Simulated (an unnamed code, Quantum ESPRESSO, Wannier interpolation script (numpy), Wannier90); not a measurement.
# free-standing triangular Cr monolayer, spacing 2.867 A: anomalous Hall and Nernst conductivities from Wannier functions, part 2 of 3

Aim: the intrinsic anomalous Hall and Nernst conductivities of free-standing triangular Cr monolayer, spacing 2.867 A, and how far they are converged.

Quantum ESPRESSO and Wannier90; PBEsol, plane waves, spinors with spin–orbit coupling; Wannier interpolation.

So far. Step 2 (SCF on spinors): The run ends ferromagnetic, in the typed pattern.

### Step 7. Check of the interpolation

Level of this step: PBEsol plane-wave DFT on spinors with spin-orbit coupling, PseudoDojo norm-conserving fully relativistic potentials; Wannier interpolation (Wannier90).

Before any sum the model is held against the path.

File w.win:

```
(the same file with)
geninterp = true
```

On the command line:

```console
$ OMP_NUM_THREADS=1 postw90.x w > geninterp.out
```

Log:

```text
[excerpt: banners, tables of k-points and intermediate centres left out]
                                    SYSTEM
                                    ------
                              Lattice Vectors (Ang)
                    a_1     2.867000   0.000000   0.000000
                    a_2    -1.433500   2.482895   0.000000
                    a_3     0.000000   0.000000  14.000000
                   Unit Cell Volume:      99.65844  (Ang^3)
                        Reciprocal-Space Vectors (Ang^-1)
                    b_1     2.191554   1.265294  -0.000000
                    b_2     0.000000   2.530588   0.000000
                    b_3     0.000000  -0.000000   0.448799
 *----------------------------------------------------------------------------*
 |   Site       Fractional Coordinate          Cartesian Coordinate (Ang)     |
 +----------------------------------------------------------------------------+
 | cr   1   0.00000   0.00000   0.50000   |    0.00000   0.00000   7.00000    |
 *----------------------------------------------------------------------------*
 *-------------------------------- POSTW90 -----------------------------------*
 |  Number of Wannier Functions               :                18             |
 |  Number of electrons per state             :                 1             |
 |  Scissor shift applied to conduction bands :             0.000             |
 |  Number of valence bands                   :       not defined             |
 |  Fermi energy (eV)                         :             0.000             |
 |  Output verbosity (1=low, 5=high)          :                 1             |
 |  Timing Level (1=low, 5=high)              :                 1             |
 |  Optimisation (0=memory, 3=speed)          :                 3             |
[... cut ...]
 *----------------------------------------------------------------------------*
 *----------------------------------------------------------------------------*
 *------------------------Generic Band Interpolation--------------------------*
 |  Compute Properties at given k-points      :                 T             |
 |  Calculate band gradients                  :                 F             |
 |  Write data into a single file             :                 T             |
 *----------------------------------------------------------------------------*
 *---------------------------------- K-MESH ----------------------------------*
 +----------------------------------------------------------------------------+
 |                    Distance to Nearest-Neighbour Shells                    |
 |                    ------------------------------------                    |
 |          Shell             Distance (Ang^-1)          Multiplicity         |
 |          -----             -----------------          ------------         |
 +----------------------------------------------------------------------------+
 | The b-vectors are chosen automatically                                     |
 | The following shells are used:                       1,  2                 |
 +----------------------------------------------------------------------------+
 |                        Shell   # Nearest-Neighbours                        |
 |                        -----   --------------------                        |
 |                          1               6                                 |
 |                          2               2                                 |
 +----------------------------------------------------------------------------+
 | Completeness relation is fully satisfied [Eq. (B1), PRB 56, 12847 (1997)]  |
 +----------------------------------------------------------------------------+
 |                  b_k Vectors (Ang^-1) and Weights (Ang^2)                  |
 |                  ----------------------------------------                  |
 |            No.         b_k(x)      b_k(y)      b_k(z)        w_b           |
 |            ---        --------------------------------     --------        |
 +----------------------------------------------------------------------------+
 |                           b_k Directions (Ang^-1)                          |
 |                           -----------------------                          |
 |            No.           x           y           z                         |
 |            ---        --------------------------------                     |
 +----------------------------------------------------------------------------+
 Reading restart information from file w.chk :
 written on   at 22:24:24 ... done
 *---------------------------------------------------------------------------*
 |                      Generic Band Interpolation routines                  |
 *---------------------------------------------------------------------------*
 |                                All done.                                  |
 *---------------------------------------------------------------------------*
 All done: postw90 exiting
```

Wannier model against the run's bands. The electronic bands at the labelled points (eV, zero at the Fermi level; # counts the bands kept):

| point | #3 | #4 | #5 | #6 | #7 | #8 | #9 | #10 |
| --- | --- | --- | --- | --- | --- | --- | --- | --- |
| Γ | -1.55 | -1.25 | -1.18 | -0.14 | -0.12 | -0.10 | 1.35 | 1.64 |
| halfway | -1.65 | -1.51 | -1.07 | -0.43 | -0.28 | 1.38 | 1.51 | 2.42 |
| M | -0.57 | -0.44 | -0.27 | 0.50 | 0.81 | 1.35 | 2.45 | 3.22 |
| halfway | -0.86 | -0.78 | -0.54 | 0.20 | 1.60 | 1.68 | 2.52 | 3.09 |
| K | -1.40 | -1.37 | -0.50 | 1.01 | 1.02 | 2.19 | 2.22 | 3.40 |
| halfway | -1.59 | -1.27 | -0.97 | -0.42 | -0.01 | 1.21 | 1.51 | 2.54 |
| Γ | -1.55 | -1.25 | -1.18 | -0.14 | -0.12 | -0.10 | 1.35 | 1.64 |

The same for DFT:

```csv
point,#3,#4,#5,#6,#7,#8,#9,#10
Γ,-1.55,-1.25,-1.18,-0.14,-0.12,-0.10,1.35,1.64
M,-0.57,-0.44,-0.27,0.50,0.81,1.35,2.45,3.20
K,-1.40,-1.37,-0.50,1.01,1.02,2.19,2.22,3.37
Γ,-1.55,-1.25,-1.18,-0.14,-0.12,-0.10,1.35,1.64
```

Read from the output:

```yaml
miss_along_the_path_near_the_fermi_energy_r_m_s: 0.0183 eV
miss_along_the_path_near_the_fermi_energy_largest: 0.118 eV
```

### Step 8. Hall conductivity by postw90

postw90 sums the same curvature point by point at zero temperature, here on a coarse mesh as a check of size and sign.

File w.win:

```
(the same file with)
berry = true
berry_task = ahc
berry_kmesh = 66 66 1
fermi_energy_min = -2.2779
fermi_energy_max = -0.2779
fermi_energy_step = 0.1
```

On the command line:

```console
$ OMP_NUM_THREADS=1 mpirun -n 2 postw90.x w > ahc.out
```

Log:

```text
[excerpt: banners, tables of k-points and intermediate centres left out]
                                    SYSTEM
                                    ------
                              Lattice Vectors (Ang)
                    a_1     2.867000   0.000000   0.000000
                    a_2    -1.433500   2.482895   0.000000
                    a_3     0.000000   0.000000  14.000000
                   Unit Cell Volume:      99.65844  (Ang^3)
                        Reciprocal-Space Vectors (Ang^-1)
                    b_1     2.191554   1.265294  -0.000000
                    b_2     0.000000   2.530588   0.000000
                    b_3     0.000000  -0.000000   0.448799
 *----------------------------------------------------------------------------*
 |   Site       Fractional Coordinate          Cartesian Coordinate (Ang)     |
 +----------------------------------------------------------------------------+
 | cr   1   0.00000   0.00000   0.50000   |    0.00000   0.00000   7.00000    |
 *----------------------------------------------------------------------------*
 *-------------------------------- POSTW90 -----------------------------------*
 |  Number of Wannier Functions               :                18             |
 |  Number of electrons per state             :                 1             |
 |  Scissor shift applied to conduction bands :             0.000             |
 |  Number of valence bands                   :       not defined             |
 |  Fermi energy     :      21 steps from   -2.278 to   -0.278 eV             |
 |  Output verbosity (1=low, 5=high)          :                 1             |
 |  Timing Level (1=low, 5=high)              :                 1             |
 |  Optimisation (0=memory, 3=speed)          :                 3             |
[... cut ...]
 ==========    -0.0000    -0.0000 -1123.0989
 Fermi energy (ev):   -1.2779
  Points triggering refinement:    0( 0.00%)
 AHC (S/cm)       x          y          z
 ==========    -0.0000    -0.0000   -51.2214
 Fermi energy (ev):   -1.1779
  Points triggering refinement:    0( 0.00%)
 AHC (S/cm)       x          y          z
 ==========    -0.0000    -0.0000   -51.7517
 Fermi energy (ev):   -1.0779
  Points triggering refinement:    0( 0.00%)
 AHC (S/cm)       x          y          z
 ==========    -0.0000    -0.0000   -48.5203
 Fermi energy (ev):   -0.9779
  Points triggering refinement:    0( 0.00%)
 AHC (S/cm)       x          y          z
 ==========    -0.0000    -0.0000   -82.8574
 Fermi energy (ev):   -0.8779
  Points triggering refinement:    0( 0.00%)
 AHC (S/cm)       x          y          z
 ==========    -0.0000    -0.0000   -56.6844
 Fermi energy (ev):   -0.7779
  Points triggering refinement:    6( 0.14%)
 AHC (S/cm)       x          y          z
 ==========    -0.0000    -0.0000  -128.8802
 Fermi energy (ev):   -0.6779
  Points triggering refinement:    0( 0.00%)
 AHC (S/cm)       x          y          z
 ==========    -0.0000    -0.0000   -54.8014
 Fermi energy (ev):   -0.5779
  Points triggering refinement:    0( 0.00%)
 AHC (S/cm)       x          y          z
 ==========    -0.0000     0.0000   -46.8932
 Fermi energy (ev):   -0.4779
  Points triggering refinement:    0( 0.00%)
 AHC (S/cm)       x          y          z
 ==========    -0.0000    -0.0000   -38.8466
 Fermi energy (ev):   -0.3779
  Points triggering refinement:    0( 0.00%)
 AHC (S/cm)       x          y          z
 ==========    -0.0000     0.0000   -30.1625
 Fermi energy (ev):   -0.2779
  Points triggering refinement:    0( 0.00%)
 AHC (S/cm)       x          y          z
 ==========    -0.0000     0.0000    17.3850
 All done: postw90 exiting
```

Hardware: 2 MPI ranks.

T = 0 K, mesh [66, 66, 1]. Table of anomalous Hall conductivity, xy by shift of the Fermi energy, zero at the Fermi energy typed for the model:

```
shift of the Fermi energy (eV)  anomalous Hall conductivity, xy (e²/h)
                        -1.000                                    0.14
                        -0.900                                   0.072
                        -0.800                                   0.036
                        -0.700                                   0.059
                        -0.600                                  -0.134
                        -0.500                                  -0.407
                        -0.400                                   -0.14
                        -0.300                                  -0.142
                        -0.200                                  -0.274
                        -0.100                                   -4.06
                         0.000                                  -0.185
                         0.100                                  -0.187
                         0.200                                  -0.175
                         0.300                                    -0.3
                         0.400                                  -0.205
                         0.500                                  -0.466
                         0.600                                  -0.198
                         0.700                                  -0.169
                         0.800                                   -0.14
                         0.900                                  -0.109
                         1.000                                   0.063
```

The scan is centred on the Fermi energy typed for the model. At zero temperature and on this coarse mesh it is a rough check: at zero shift it gives -0.185 against -0.315 from the script's dense sum, whose Fermi energy is moved by -28 meV.

[end of part 2 of 3]

[Logs and program files are shortened in this print: banners, set-up blocks, solver, clock and traceback lines can be left out without a mark of their own.]

[Logs are printed without paths, hosts, clocks, repeated set-up lines and the standing remarks that a program may print on its own settings, such as how far it seeks lower states.]

[Hosts, paths, dates, database ids (printed as entryN), source tags and the programs' standing remarks are cut or masked in the printed files.]

[Where a cell is said to come from a database of computed structures, the database is the Materials Project.]

[Lattice constants of own cells that a recipe calls measured were typed without a cited source.]

[This study's Quantum ESPRESSO runs used version 7.5.]
